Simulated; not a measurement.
# Quasiparticle gap of GaN (honeycomb bilayer), part 2 of 2

Wanted: the gap of GaN (honeycomb bilayer) with a many-body correction, and the time that it takes.

PBE, then G0W0 on it, plane waves, PAW. Known limits of the many-body steps: finite bands, screening cutoff and k mesh; no spin-orbit coupling in G0W0; d shells not analysed.

So far. Step 2 (Bands along the symmetry lines): Over mesh and path the gap is 2.041 eV, from k = (0.200, 0.200, 0.000) to k = Γ. The least direct gap found is 2.382 eV, at k = Γ. On the 6×6×1 mesh alone the same run gives 2.104 eV, so that mesh misses an edge of PBE: 2.104 − 2.041 = +0.063 eV. The program's warnings for this run: xc potential rough in thin density. Step 3 (The quasiparticle correction): Over all 7 irreducible mesh points the G0W0 gap is 3.755 eV, from k = (0.167, 0.167, 0.000) to k = Γ.

### Step 4. Spin-orbit coupling in PBE

This run has two-component orbitals with spin-orbit coupling.

This step: DFT, PBE with spin-orbit coupling, plane waves, PAW; PAW set soft_1.

Input file input.yaml:

```yaml
crystal:
  lattice:
    - [3.2666679666, 0.0, 0.0]
    - [-1.6333339833, 2.8290174448, 0.0]
    - [0.0, 0.0, 28.1]
  atoms:
    - { symbol: Ga, position: [0.3333333333, 0.6666666667, 0.4589579169] }
    - { symbol: "N", position: [0.6666666667, 0.3333333333, 0.4564219099] }
    - { symbol: Ga, position: [0.6666666667, 0.3333333333, 0.5410420831] }
    - { symbol: "N", position: [0.3333333333, 0.6666666667, 0.5435780901] }
  periodic: [true, true, false]
kpoints:
  mp_grid: { grid: [6, 6, 1] }
  band_path:
    path:
      - [0.0, 0.0, 0.0]
      - [0.5, 0.0, 0.0]
      - [0.3333333333, 0.3333333333, 0.0]
      - [0.2, 0.2, 0.0]
    npoints: 1
hamiltonian:
  xc: pbe
  pseudopotentials: { kind: paw_fr, paw: { folder: soft_1 } }
scf:
  occupations: { method: fixed }
  n_extra_bands: 10
magnetization:
  noncollinear: true
  spin_orbit: true
output:
  eigenvalues: true
```

Started as:

```bash
dft run input.yaml --threads 4 --pin off --max-ram 17510MiB --backend cpu --events-out ev --progress --plain --runs-dir out
```

Numbers of over 12 decimals in the logs are rounded to 6 here.

The log of the run:

```text
[...]
non-collinear run that drives no moment, with spin-orbit: no starting moment large enough to seed its density (crystal.atoms[].spin), no starting occupations that ask for one, no magnetisation constraint and no magnetic field, so the semilocal B_xc is pinned to zero
Crystal: 4 atoms, lattice volume = 259.685 Å³
Basis set: ecut = 420 eV, 5169 PW (Γ)
Bands: 46, of which v1, the nominal top of the filled ones, is band 36 counted from 1 (35 counted from 0)
Symmetry: 12 space group operations + 12 with time reversal
[...]
k-points: 7 of 36
Projection manifold: j_resolved (fully-relativistic pseudo-atomic orbitals)
[...]
SCF iter   1: F=—  HF=-8339.530291 eV  |F-HF|=—  |Δ(HF+E_count)|=         —  Δρ=7.25e-2  dr2=1.67e1  dr2_m=0.00e0 (ungated)  ethr=3.10e-3  |M|=0.00e0 ∫|m|=0.00e0 μB  |m|>n=0.0e0 m-floor=0.0e0 τ_xc=0.0e0  β_m=0.30  ⟨swp⟩=6.3  Hψ=874  notcnv=0  defer=38
[...]
SCF iter   8: F=-8334.820067 eV  HF=-8334.820067 eV  |F-HF|=2.84e-9  |Δ(HF+E_count)|=   1.50e-7  Δρ=3.38e-6  dr2=2.62e-8  dr2_m=0.00e0 (ungated)  ethr=2.78e-10  |M|=0.00e0 ∫|m|=0.00e0 μB  |m|>n=0.0e0 m-floor=0.0e0 τ_xc=0.0e0  ⟨swp⟩=40.9  Hψ=1442  notcnv=0
SCF 1 converged in 8 iterations: F = -8334.820067 eV  dr2 = 2.62e-8
[...]
SCF converged after 8 iterations
Magnetization: |M| = 0.0000 μB,  M = (+0.0000, +0.0000, +0.0000) μB
Absolute magnetization: 0.0000 μB (∫|m|)
  site 0: m = (+0.0000, +0.0000, +0.0000) μB, |m| = 0.0000 μB  (R = 0.78 Å)
  site 1: m = (+0.0000, +0.0000, +0.0000) μB, |m| = 0.0000 μB  (R = 0.78 Å)
  site 2: m = (+0.0000, +0.0000, +0.0000) μB, |m| = 0.0000 μB  (R = 0.78 Å)
  site 3: m = (+0.0000, +0.0000, +0.0000) μB, |m| = 0.0000 μB  (R = 0.78 Å)
Free energy (F): -8334.820067 eV
[...]
Internal energy: -8334.820067 eV  (E = F + TS)
E sigma→0 (E₀):  -8334.820067 eV
Fermi energy:    -5.395161 eV
[...]
--- Band table (eV; the first three rows and the last of 7) ---
  k-point 0: bands = [... 32 lower, -5.6773, -5.6773, -5.6692, -5.6692, -3.2906, -3.2906, -1.6963 (-1.6963°), -1.6963 (-1.6963°), ... 6 higher]
  k-point 1: bands = [... 32 lower, -6.0804, -6.0804, -5.7248, -5.7248, -1.9290, -1.9290, -1.0090 (-1.0090°), -1.0090 (-1.0090°), ... 6 higher]
  k-point 2: bands = [... 32 lower, -6.8259, -6.8259, -5.4287, -5.4287, -0.9592, -0.9592, -0.4915, -0.4915, ... 6 higher]
  k-point 6: bands = [... 32 lower, -6.0253, -6.0253, -6.0188, -6.0188, 0.6957, 0.6957, 0.6988, 0.6988, ... 6 higher]
  ° read free of the cell's end (the report's vacuum.weakly_bound_levels)
```

It took 13 s on 4 threads of Arm Neoverse N1, shared host; peak memory 1.1 GiB.

Numbers from this step:

```
gap                             : 2.041 eV
valence top at                  : k = (0.200, 0.200, 0.000)
conduction bottom at            : Γ
least direct gap                : 2.379 eV
cell height                     : 28.1 Å
thickness between outer atoms   : 2.449 Å
ionisation potential (top face) : 5.331 eV
electron affinity (top face)    : 3.290 eV
```

Over mesh and listed points the gap is 2.041 eV, from k = (0.200, 0.200, 0.000) to k = Γ. The least direct gap found is 2.379 eV, at k = Γ. On the 6×6×1 mesh alone the same run gives 2.105 eV, so that mesh misses an edge of PBE+SOC: 2.105 − 2.041 = +0.064 eV. PBE+SOC against PBE: 2.041 − 2.041 = +0.000 eV, with the same mesh, set of files (read in its fully relativistic form for the spin-orbit run) and cutoff, and both edges at the same k points. The spin-orbit run sees mesh and listed points alone, so its gap is an upper bound: the coupling can move an edge off these points, and the change over the zone, its sign included where it is small, is not known.

### Step 5. Side by side

Each gap is the least one over the points named; times are wall times on shared hosts, not benchmarks. A G0W0 time includes the run's own self-consistent start. Runs with listed points see these and the mesh alone, so an edge that moves elsewhere is missed. Rows marked * are further runs, not shown as steps, whose inputs differ from the G0W0 step on the same start in the columns given; solver thresholds can differ too.

```csv
level,mesh,"files, cutoff","bands summed, screening",points,gap (eV),valence top,conduction bottom,least direct gap (eV),time
PBE,6×6×1,"soft_1 PAW, 420 eV",-,mesh and path,2.041,"(0.200, 0.200, 0.000)",Γ,2.382,3.4 s
PBE+SOC,6×6×1,"soft_1 PAW, 420 eV",-,mesh and listed points,2.041,"(0.200, 0.200, 0.000)",Γ,2.379,13 s
G0W0@PBE*,6×6×1,"soft_1 PAW, 420 eV","172, 41 eV",all 7 irreducible mesh points,3.602,"(0.167, 0.167, 0.000)",Γ,3.863,32 s
G0W0@PBE,6×6×1,"soft_1 PAW, 420 eV","401, 75 eV",all 7 irreducible mesh points,3.755,"(0.167, 0.167, 0.000)",Γ,4.038,2.3 min
```

### Step 6. Summary of results

```
PBE gap over mesh and path                      : 2.041 eV, from k = (0.200, 0.200, 0.000) to k = Γ
G0W0@PBE gap over all 7 irreducible mesh points : 3.755 eV, from k = (0.167, 0.167, 0.000) to k = Γ
PBE+SOC gap over mesh and listed points         : 2.041 eV
GW settings                                     : 6×6×1 mesh, 383 empty bands, screening to 75 eV, PAW set soft_1 files
known limits                                    : finite bands, screening cutoff and k mesh; no spin-orbit coupling in G0W0; d shells not analysed
```

**Reading.** Over all 7 irreducible mesh points the G0W0 gap is 3.755 eV, from k = (0.167, 0.167, 0.000) to k = Γ. The PBE gap of this run on the mesh is 2.104 eV. The two states that bound the G0W0 gap lie that far apart at the start, so the correction of the gap is 3.755 − 2.104 = +1.651 eV. The valence state moves by −6.103 − (−5.395) = −0.708 eV and the conduction state by −2.348 − (−3.290) = +0.942 eV, on the run's own scale; with 172 bands the edge states move by −0.479 and +1.019 eV, so the split between the edges depends on the bands and cutoff. Over mesh and path, PBE puts the valence top at k = (0.200, 0.200, 0.000), where no G0W0 correction was computed. The G0W0 gap over the whole zone is therefore not known from this run; at its settings it can only be equal to or under the 3.755 eV found, and no correction is carried over from another point. For the start itself the gap is 2.041 eV over mesh and path and 2.104 eV on the mesh of the G0W0 run. From 172 bands and 41 eV to 401 bands and 75 eV the gap moves by 3.755 − 3.602 = +0.153 eV; bands and screening cutoff rise together, so their parts are not told apart. Two runs can't test a law of convergence, so the limit is not known. PBE+SOC against PBE: 2.041 − 2.041 = +0.000 eV, with the same mesh, set of files (read in its fully relativistic form for the spin-orbit run) and cutoff, and both edges at the same k points. The spin-orbit run sees mesh and listed points alone, so its gap is an upper bound: the coupling can move an edge off these points, and the change over the zone, its sign included where it is small, is not known. What spin-orbit coupling does to the G0W0 levels was not computed, so no sum with the G0W0 gap is formed. The G0W0 runs are scalar-relativistic. One-shot GW is known to converge slowly in bands for compounds with shallow d shells. The cell holds Ga; the filling of the d shell and its place against the gap were not analysed here. No pair of G0W0 runs that differ in the mesh alone is shown (6×6×1 is a supercell whose nearest images lie 20 Å apart), so the error from the mesh is not known here. G0W0 is shown with one set of atomic data (soft_1 PAW), so the error from the files is not known here.

[Paths, hosts, dates, memory and timing lines, banners, echoed tables and standing remarks are left out of the program output.]

[Logs are printed without paths, hosts, clocks, repeated set-up lines and the standing remarks that a program may print on its own settings, such as how far it seeks lower states.]

[Runs of the session that timed out or met a known fault of the program may be left out.]

[Cells called generated may have been cut or substituted from an entry of the Crystallography Open Database or the Materials Project.]

[Hosts, paths, dates, database ids (printed as entryN), source tags and the programs' standing remarks are cut or masked in the printed files.]
